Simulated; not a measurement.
## TiC (model cell, started as layered BN type): relaxing the cell for a phonon run

Wanted: the relaxed cell of TiC (model cell, started as layered BN type).

Program: an electronic-structure code. Level of theory: DFT PBE, scalar-relativistic, plane waves, PAW. Results are calculated unless marked as measured.

This is a report of a sequence of runs, with most program output left out.

The structure was built from a prototype and need not be the compound's stable phase.

### 1. Starting point

Symmetry: P6_3/mmc, No. 194, hexagonal system. Conventional cell: a = 3.354 Å, b = 3.354 Å, c = 4.841 Å, α = 90.00°, β = 90.00°, γ = 120.00°. Nearest to Ti lie 3 C at 1.94 Å. C has 3 Ti at 1.94 Å nearest. Farther neighbours are not listed.

### 2. Probe on a coarse mesh

First a cheap look: the gap decides the mesh and the occupations, the pressure tells how far the cell has to move.

Contents of input.yaml:

```yaml
crystal:
  lattice:
    - [3.35429, 0.0, 0.0]
    - [-1.67714, 2.9049, 0.0]
    - [0.0, 0.0, 4.8415]
  atoms:
    - { symbol: Ti, position: [0.333333, 0.666667, 0.25] }
    - { symbol: Ti, position: [0.666667, 0.333333, 0.75] }
    - { symbol: C, position: [0.666667, 0.333333, 0.25] }
    - { symbol: C, position: [0.333333, 0.666667, 0.75] }
kpoints:
  mp_grid: { grid: [6, 6, 4] }
hamiltonian:
  xc: pbe
scf:
  occupations: { method: gaussian, width: 0.1 }
output:
  forces: true
  stress: true
  eigenvalues: true
```

Command:

```
$ dft run input.yaml --threads 4 --pin off --max-ram 7168MiB --backend cpu --events-out ev --progress --plain --runs-dir out
```

Run time: 0.29 s. Hardware: 4 threads of Intel Xeon 6975P-C (Granite Rapids), shared host; peak memory 0.34 GiB; 0.72 s of CPU time.

Numbers from this step:

| Item | Value |
| --- | --- |
| pressure | 14.22 GPa |
| volume per atom | 11.79 Å³ |
| gap on the k-mesh | 0 eV |

The coarse mesh shows no gap and a pressure of 14.2 GPa.

### 3. Rough relaxation

A rough relaxation comes first, because large forces or stress need no tight tolerances yet.

input.yaml, as its differences from that of step 2:

```diff
@@ -11,3 +11,3 @@
 kpoints:
-  mp_grid: { grid: [6, 6, 4] }
+  mp_grid: { grid: [9, 9, 4] }
 hamiltonian:
@@ -20 +20,6 @@
   eigenvalues: true
+relax:
+  adjacent_minimum: "off"
+  f_tol: 0.05
+  max_steps: 80
+  cell: { stress_tol: 0.5 }
```

It took 3.1 s on 4 threads; peak memory 0.39 GiB; 10 s of CPU time.

The steps of the relaxation:

```tsv
step	energy less that of the first step (eV)	largest force component (eV/Å)	pressure (GPa)	volume (Å³)
1	0.0000	0.0000	13.92	47.17
2	-0.7605	0.0000	6.74	47.31
3	-1.1537	0.0000	6.01	46.94
4	-1.2419	0.0000	0.80	48.23
5	-1.2417	0.0000	-0.54	48.53
6	-1.2422	0.0000	0.00	48.41
7*	-1.2552	0.0000	0.35	48.41
8	-1.2552	0.0000	0.02	48.51
9*	-1.2554	0.0000	0.02	48.51
```

Relaxation steps marked * repeat the geometry before them on a plane-wave basis chosen anew for their cell, so energy and pressure can jump there.

The run keeps the 24 symmetry operations that it works with, so distortions that break them were not tested.

```tsv
conventional cell, symmetrised	before	after	change
a (Å)	3.354	3.613	+7.7 %
b (Å)	3.354	3.613	+7.7 %
c (Å)	4.841	4.291	-11.4 %
volume (Å³/atom)	11.79	12.13	+2.8 %
```

Final coordinates:

```xyz
4
Lattice="3.6129 0.0000 0.0000 -1.8064 3.1288 0.0000 0.0000 0.0000 4.2910" Properties=species:S:1:pos:R:3 pbc="T T T"
Ti    0.0000    2.0859    1.0728
Ti    1.8064    1.0429    3.2183
C     1.8064    1.0429    1.0728
C     0.0000    2.0859    3.2183
```

Numbers from this step:

```
pressure        : 0.01773 GPa
volume per atom : 12.13 Å³
```

In this step the volume went from 11.79 to 12.13 Å³/atom.

### 4. Bringing the structure to rest

Harmonic phonons are second derivatives at a point where the forces vanish, and they are wanted at zero stress, so atoms and cell are relaxed first.

Contents of input.yaml:

```yaml
crystal:
  lattice:
    - [3.6128591094, -3.1093e-06, 0.0]
    - [-1.806426862, 3.1288293237, 0.0]
    - [0.0, 0.0, 4.2910334053]
  atoms:
    - { symbol: Ti, position: [0.3333333333, 0.6666666667, 0.25] }
    - { symbol: Ti, position: [0.6666666667, 0.3333333333, 0.75] }
    - { symbol: C, position: [0.6666666667, 0.3333333333, 0.25] }
    - { symbol: C, position: [0.3333333333, 0.6666666667, 0.75] }
kpoints:
  mp_grid: { grid: [15, 15, 10] }
hamiltonian:
  xc: pbe
scf:
  occupations: { method: gaussian, width: 0.1 }
output:
  forces: true
  stress: true
  eigenvalues: true
  write_density: true
  write_potential: true
  elf: true
  volumetric_format: npy
relax:
  adjacent_minimum: "off"
  f_tol: 0.005
  max_steps: 80
  cell: { stress_tol: 0.05 }
```

Wall time 5 s (4 threads); peak memory 0.49 GiB; 18 s of CPU time.

Little changed from the start: no atom moved by 0.005 Å and no cell edge by 0.1 %.

This step gave:

```yaml
pressure: -0.01754 GPa
```

Valence density in the ac plane at fractional y = 0.333, with atoms of Ti and C within 0.2 Å of it. It is the smooth field of the valence electrons, not physical close to the nuclei.

Ten steps, logarithmic in the rise over the least value, from '_' (0.1 e/Å³) to '@' (9.8 e/Å³), each cell a mean:
```
__________....::==++++--::..
............::++##%%##**--..
..::::::..::==##%%@@@@%%++::
::::::::::::++##@@@@@@%%**--
::::::::::::==##@@@@@@%%++--
............--++##%%%%**==::
__......__....--++++++==::..
____________..::------::....
__________..::----====--::..
..________..--==++++++==--::
..........::--++++****++==--
::........::==++******++==--
..........::--++++****++==--
..______..::--==++++++==--::
__________..::--======--::..
____________..::------::::..
```
Columns run along a (3.6 Å), rows up along c (4.3 Å). Atoms in or near the plane, at fractional coordinates: Ti at (0.67, 0.75), C at (0.67, 0.25).

ELF in the ac plane at fractional y = 0.333, with atoms of Ti and C within 0.2 Å of it. It is the smooth field of the valence electrons, not physical close to the nuclei.

Ten even steps from '_' (0.05) to '@' (0.79), each cell a mean:
```
::==++==--..__..::==--..__..
--**####==....--**####++..__
--##%%%%++::::****==++##==..
--##@@%%++::==##==__..##++..
--##%%%%++::--##++::==##++..
--**%%##++....==######++::__
--++++++--..__..--++==::__..
::::::::::::::::::--::::::::
::______..--**##%%%%%%%%##++
::______..==%%@@@@@@@@@@@@##
::______..++@@@@##==++@@@@##
::______..++@@@@==__::%%@@##
::______..++@@@@**::==%%@@##
::______..++%%@@@@%%@@@@@@##
::______..==##%%@@@@@@%%##++
::......::::--==========----
```
Columns run along a (3.6 Å), rows up along c (4.3 Å). Atoms in or near the plane, at fractional coordinates: Ti at (0.67, 0.75), C at (0.67, 0.25).

Electrostatic potential energy in the ac plane at fractional y = 0.333, with atoms of Ti and C within 0.2 Å of it. With pseudopotentials it is smooth inside the atoms' cores, unlike the true potential.

Ten even steps from '0' (-41 eV) to '9' (14 eV), each cell a mean:
```
99999987666789
99999975433578
99999864222357
99999853222347
99999863222357
99999975333468
99999987655689
99999998888899
99999999888999
99999998655899
98889986100489
98888984000279
98888985100389
99889998534799
99999999888999
99999999888999
```
Columns run along a (3.6 Å; values clipped at the 3rd and 97th percentile), rows up along c (4.3 Å). Atoms in or near the plane, at fractional coordinates: Ti at (0.67, 0.75), C at (0.67, 0.25).

In this step the volume went from 12.13 to 12.13 Å³/atom.

### 5. Tight relaxation

Phonons need a cell at rest on their own settings, so the relaxation is repeated with tight tolerances on forces and stress, using the mesh and the filling of the phonon run that follows.

Contents of input.yaml:

```yaml
crystal:
  lattice:
    - [3.6149856858, -3.1111e-06, 0.0]
    - [-1.8074901486, 3.1306709938, 0.0]
    - [0.0, 0.0, 4.2869351296]
  atoms:
    - { symbol: Ti, position: [0.3333333333, 0.6666666667, 0.25] }
    - { symbol: Ti, position: [0.6666666667, 0.3333333333, 0.75] }
    - { symbol: C, position: [0.6666666667, 0.3333333333, 0.25] }
    - { symbol: C, position: [0.3333333333, 0.6666666667, 0.75] }
kpoints:
  mp_grid: { grid: [15, 15, 12] }
hamiltonian:
  xc: pbe
scf:
  occupations: { method: methfessel_paxton, width: 0.2 }
output:
  forces: true
  stress: true
  eigenvalues: true
relax:
  adjacent_minimum: "off"
  f_tol: 0.001
  max_steps: 60
  cell: { stress_tol: 0.01 }
```

It took 3.9 s on 4 threads; peak memory 0.5 GiB.

Little changed from the start: no atom moved by 0.005 Å and no cell edge by 0.1 %.

Numbers from this step:

* pressure: -0.002738 GPa

The forces vanish by symmetry and the pressure is -0.003 GPa, within the tolerances set. The cell now holds 12.13 Å³/atom.

### 6. What came out

```
space group after relaxation (within 0.01 Å) : P6_3/mmc
lattice constant a                           : 3.615 Å
lattice constant b                           : 3.615 Å
lattice constant c                           : 4.287 Å
volume per atom                              : 12.1 Å³
```

**Reading.** The forces vanish by symmetry and the pressure is -0.003 GPa, within the tolerances set. The cell now holds 12.13 Å³/atom. The relaxation keeps the symmetry of its start, so it says nothing on stability against lower symmetry. The starting cell was built on a prototype and not taken from a measurement, so the phase need not exist.

[Logs are printed without paths, hosts, clocks, repeated set-up lines and the standing remarks that a program may print on its own settings, such as how far it seeks lower states.]

[Hosts, paths, dates, database ids (printed as entryN), source tags and the programs' standing remarks are cut or masked in the printed files.]
